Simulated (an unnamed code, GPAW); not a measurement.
# 1T-TaSeTe monolayer: simulated STM images, part 2 of 3

Wanted: filled- and empty-state images of 1T-TaSeTe monolayer, with its work function.

GPAW 26.7.0 and the unnamed code; unnamed-code plane waves; layer without images along its normal, relaxation of atoms and in-plane cell (the session's first sound run).

So far. Step 2 (Relaxing the atoms): The relaxation lowered the energy of the cell by 0.421 eV.

## 3. Plane waves, PBE

The work function is the vacuum plateau of the electrostatic potential less the Fermi level; a dipole layer lets the two faces have plateaus of their own.

This step: GPAW, PAW setups; slab in vacuum (GPAW 26.7.0).

The cell differs from the one that the last finished run ended in (c 30.921 → 21.477 Å).

The input, run.py:

```python
import json
import numpy as np
from ase import Atoms
from ase.dft.stm import STM
from gpaw import GPAW, PW

slab = Atoms(
    ['Te', 'Ta', 'Se'],
    positions=[
        [1.79945, 1.03891, 9.00000],
        [0.00000, -0.00000, 10.89841],
        [0.00000, 2.07782, 12.47654]],
    cell=[[3.59889, 0.0, 0.0], [-1.79945, 3.11673, 0.0], [0.0, 0.0, 21.4765]],
    pbc=[True, True, False],
    magmoms=[0.0, 1.0, 0.0])

slab.calc = GPAW(mode=PW(400), xc='PBE', kpts={'size': (9, 9, 1), 'gamma': True},
                 occupations={'name': 'fermi-dirac', 'width': 0.05}, nbands='140%',
                 convergence={'density': 1e-05}, maxiter=200,
                 poissonsolver={'dipolelayer': 'xy'},
                 symmetry={'tolerance': 1e-3}, txt='slab.txt')
result = {}
energy = slab.get_potential_energy()
fermi = slab.calc.get_fermi_level()
v = slab.calc.get_electrostatic_potential().mean((0, 1)) - fermi
n = slab.calc.get_pseudo_density().mean((0, 1))
L = slab.cell[2, 2]
z = np.arange(len(v)) * L / len(v)
low, high = slab.positions[:, 2].min(), slab.positions[:, 2].max()
below, above = np.interp([low - 6.8, high + 6.8], z, v)
slopes = [np.interp(x, z, np.gradient(v, z)) for x in (low - 6.8, high + 6.8)]
eps = np.array([[slab.calc.get_eigenvalues(k, s) for k in range(len(slab.calc.get_ibz_k_points()))]
                for s in range(slab.calc.get_number_of_spins())]) - fermi
top, bottom = eps[eps < 0].max(), eps[eps > 0].min()
dipole = slab.get_dipole_moment()[2]
print(f'energy {energy:.4f} eV, Fermi level {fermi:.4f} eV, dipole {dipole:.5f} e A')
print(f'potential 6.8 A off the faces, from the Fermi level: lower {below:.4f} eV, upper {above:.4f} eV')
print(f'slope of the potential there: lower {slopes[0]:.5f}, upper {slopes[1]:.5f} eV/A')
print(f'nearest levels on the mesh: {top:.4f} and {bottom:.4f} eV')
print('magnetic moment', round(slab.get_magnetic_moment(), 3))
result.update(energy=energy, fermi=fermi, dipole=dipole, below=below, above=above, slopes=slopes, edges=[top, bottom],
              z=z.tolist(), v=v.tolist(), n=n.tolist(), positions=slab.positions.tolist(),
              forces=slab.get_forces(apply_constraint=False).tolist(), moments=slab.get_magnetic_moments().tolist())

# Images need the states of the whole zone, up to time reversal
slab.calc = slab.calc.fixed_density(symmetry={'point_group': False}, txt='states.txt',
                                    convergence={'bands': 'CBM+0.8'})
stm = STM(slab)
result['stm'] = []
for bias in [-0.5, 0.5]:
    height = high + 3.5
    current = stm.get_averaged_current(bias, height)
    x, y, h = stm.scan(bias, current)
    i, f = divmod(height / L * stm.ldos.shape[2], 1)
    I = abs((1 - f) * stm.ldos[:, :, int(i)] + f * stm.ldos[:, :, int(i) + 1])
    print(f'bias {bias} V: mean current at 3.5 A {current:.4e}, corrugation {np.ptp(h):.4f} A')
    result['stm'].append(dict(bias=bias, current=current, h=(h - high).tolist(), I=I.tolist()))
json.dump(result, open('result.json', 'w'))
```

Command:

```bash
$ OMP_NUM_THREADS=1 OPENBLAS_NUM_THREADS=1 python run.py
```

What it wrote:

```text
energy -18.1635 eV, Fermi level -0.7076 eV, dipole -0.02513 e A
potential 6.8 A off the faces, from the Fermi level: lower 4.2913 eV, upper 4.6929 eV
slope of the potential there: lower 0.00004, upper -0.00004 eV/A
nearest levels on the mesh: -0.0057 and 0.0681 eV
magnetic moment 0.0
bias -0.5 V: mean current at 3.5 A 1.1573e-05, corrugation 0.5969 A
bias 0.5 V: mean current at 3.5 A 2.4237e-05, corrugation 0.2003 A
```

This step gave:

| Property | Result |
| --- | --- |
| dipole along the normal | -0.02513 e·Å |
| levels nearest the Fermi level on the mesh | -0.005653, 0.06806 eV from the Fermi level |
| upper work function | 4.693 eV |
| lower work function | 4.291 eV |
| corrugation -0.5 | 0.5969 Å |
| corrugation 0.5 | 0.2003 Å |
| sum of the site moments | 0 μB |

The electrostatic potential energy of an electron (without an applied field's), less the Fermi level, planar mean by z:

| z (Å) | electrostatic potential energy of an electron (without an applied field's), less the Fermi level, planar mean (eV) |
| --- | --- |
| 0.0 | 4.49 |
| 0.5 | 4.29 |
| 1.0 | 4.29 |
| 1.5 | 4.29 |
| 2.0 | 4.29 |
| 2.5 | 4.29 |
| 3.0 | 4.29 |
| 3.5 | 4.29 |
| 4.0 | 4.29 |
| 4.5 | 4.29 |
| 5.0 | 4.29 |
| 5.5 | 4.29 |
| 6.0 | 4.28 |
| 6.5 | 4.23 |
| 7.0 | 4.06 |
| 7.5 | 3.35 |
| 8.0 | 0.504 |
| 8.5 | -8.94 |
| 9.0 | -20.0 |
| 9.5 | -9.89 |
| 10.0 | -4.30 |
| 10.5 | -12.0 |
| 11.0 | -17.4 |
| 11.5 | -8.25 |
| 12.0 | -8.25 |
| 12.5 | -16.7 |
| 13.0 | -4.17 |
| 13.5 | 2.60 |
| 14.0 | 4.24 |
| 14.5 | 4.59 |
| 15.0 | 4.67 |
| 15.5 | 4.69 |
| 16.0 | 4.69 |
| 16.5 | 4.69 |
| 17.0 | 4.69 |
| 17.5 | 4.69 |
| 18.0 | 4.69 |
| 18.5 | 4.69 |
| 19.0 | 4.69 |
| 19.5 | 4.69 |
| 20.0 | 4.69 |
| 20.5 | 4.69 |
| 21.0 | 4.69 |

The pseudo valence density, planar mean oscillates, so the rows of the table below give means over windows of 1 Å about each position, cut where the curve ends. Its maxima inside the range that stand out by 2 % of the span (Å: e/Å³): 8.6: 0.275, 9.7: 0.354, 11.0: 1.04, 12.9: 0.332. Its minima: 9.0: 0.106, 9.9: 0.329, 12.5: 0.201.

The pseudo valence density, planar mean by z; means over each step:

| z (Å) | pseudo valence density, planar mean (e/Å³) |
| --- | --- |
| 5 | 5.4e-5 |
| 6 | 8.7e-4 |
| 7 | 0.0142 |
| 8 | 0.156 |
| 9 | 0.214 |
| 10 | 0.388 |
| 11 | 0.804 |
| 12 | 0.378 |
| 13 | 0.238 |
| 14 | 0.0348 |
| 15 | 0.00171 |
| 16 | 8.2e-5 |

Tip height over the top atom over a1 and a2. Sample bias -0.5 V, constant current at the mean current 3.5 Å over the top atom.

Ten even steps from '_' (3.09 Å) to '@' (3.68 Å):
```
__..--==++**##%%%%%%%%##**++==--..__
..--==++####%%%%%%%%%%####++==--....
--==++####%%%%@@@@%%%%####++==--::::
==++####%%@@@@@@@@@@%%####++==------
++**##%%@@@@@@@@@@@@%%##**++========
**##%%%%@@@@@@@@@@%%%%##**++++==++++
##%%%%@@@@@@@@@@@@%%%%##**++++++++**
##%%%%@@@@@@@@@@%%%%####**++++++**##
##%%%%%%@@@@%%%%%%####************##
##%%%%%%%%%%%%%%####**************##
##################****************##
****######**************************
++++++++++++++++++************++++++
============++++++**********++++++==
----------====++++********++++====--
......::--==++++**********++++==--::
____..::--==++**########**++==--::..
____..--==++**##########**++==--..__
```
Columns: a1 from 0 to 0.944; rows upwards: a2 from 0 to 0.944.

Local density of states summed over the bias window over a1 and a2. Sample bias -0.5 V, constant height 3.5 Å over the top atom.

Ten even steps from '0' (0.53 × 1e-5 arbitrary) to '9' (2.00 × 1e-5 arbitrary):
```
001234566665432100
012345677765432100
123457788775432100
234578999875432111
345789999875432222
456799999765432223
467899998764332233
567899987654333334
567788776544333344
566777665443333344
455555544433333344
444444433333333333
333333333333333333
222222223333333222
111112223333332221
000012233444332210
000012334444332100
000123445554432100
```
Columns: a1 from 0 to 0.944; rows upwards: a2 from 0 to 0.944.

Tip height over the top atom over a1 and a2. Sample bias 0.5 V, constant current at the mean current 3.5 Å over the top atom.

Ten even steps from '0' (3.41 Å) to '9' (3.61 Å):
```
001235667766532100
012356778776532100
123567888876532100
235678999876532111
356789999876532112
467899999876432123
567899998765322223
578899988754321234
577888877543211234
567777765432212234
566666654322112234
455555433221112233
333333322111111223
222222221122211222
111111122222222111
000011223333322110
000012334444332100
000123455555432100
```
Columns: a1 from 0 to 0.944; rows upwards: a2 from 0 to 0.944.

Local density of states summed over the bias window over a1 and a2. Sample bias 0.5 V, constant height 3.5 Å over the top atom.

Ten even steps from '0' (2.04 × 1e-5 arbitrary) to '9' (3.17 × 1e-5 arbitrary):
```
000123455554321000
001235667665321000
012456788765421000
123568898865321000
235689999865321111
346789998764321112
356899998653211112
457889887543211123
456788765432111123
456666654321111123
345555433211111123
333433322111111122
222222211111111112
111111111111111111
000001111111111110
000001112222211100
000001223333221000
000012334443321000
```
Columns: a1 from 0 to 0.944; rows upwards: a2 from 0 to 0.944.

The potential is flat to 4.3e-5 eV/Å where it is read, so the vacuum is wide enough. The geometry is the other program's minimum; here the largest force on a free atom is 0.046 eV/Å.

[end of part 2 of 3]

[Logs are printed without paths, hosts, clocks, repeated set-up lines and the standing remarks that a program may print on its own settings, such as how far it seeks lower states.]

[Hosts, paths, dates, database ids (printed as entryN), source tags and the programs' standing remarks are cut or masked in the printed files.]
